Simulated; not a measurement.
Computed results, one entry a study.

Lattice dynamics of (SrO)1(MgS)3 [001] superlattice, started as rocksalt type. Symmetry: P4/mmm, No. 123, tetragonal system. Conventional cell: a = 3.656 Å, b = 3.656 Å, c = 10.831 Å, α = 90.00°, β = 90.00°, γ = 90.00°. Nearest to Mg lie 5 S at 2.59 to 2.74 Å and 1 O at 2.68 Å. Nearest to Mg lie 6 S at 2.57 to 2.59 Å. O has 4 Sr at 2.59 Å and 2 Mg at 2.68 Å nearest. S has 5 Mg at 2.57 to 2.59 Å and 1 Sr at 2.84 Å nearest. S has 6 Mg at 2.59 to 2.74 Å nearest. Sr has 4 O at 2.59 Å and 2 S at 2.84 Å nearest. Farther neighbours and most contacts between anions are not listed. The calculation used DFT PBE, scalar-relativistic, plane waves, PAW, with cutoff 420 eV, 8×8×2 k-mesh, fixed occupations in one of its runs. The space group after relaxation (within 0.01 Å) is P4/mmm and the volume per atom is 18.1 Å³. The gap on the k-mesh is 2.42 eV. The highest optical mode at the zone centre (no LO-TO term) is 321 cm⁻¹ and the top of the zone-centre spectrum with the field is 418 cm⁻¹. The lowest optical zone-centre mode is -201 cm⁻¹ and the mean high-frequency dielectric constant is 5.08. The largest Born charge (third of the trace) is -2.59 e and for “imaginary modes at Γ (the only wavevector solved)” the answer is yes. It took 4 runs, 7 min in all on 4 threads of Arm Neoverse V1, shared host (the runs of this entry). A zone-centre mode is imaginary (201.3i cm⁻¹), so this structure is not a minimum of the energy. Without the field, the optical modes at Γ span -201 to 321 cm⁻¹ (negative means imaginary). The structure was built from a prototype and need not be the compound's stable phase. The program's warnings: field response mesh resolution. With the field response the log warns that the k mesh is coarse for the force constants too, so the frequencies may not be converged. The starting cell was built on a prototype and not taken from a measurement, so the phase need not exist. With the macroscopic field of the longitudinal modes the top of the zone-centre spectrum lies at 418 cm⁻¹, against 321 cm⁻¹ without it. These are harmonic frequencies at zero temperature: anharmonic shifts, linewidths and thermal expansion are left out.

[Hosts, paths, dates, database ids (printed as entryN), source tags and the programs' standing remarks are cut or masked in the printed files.]
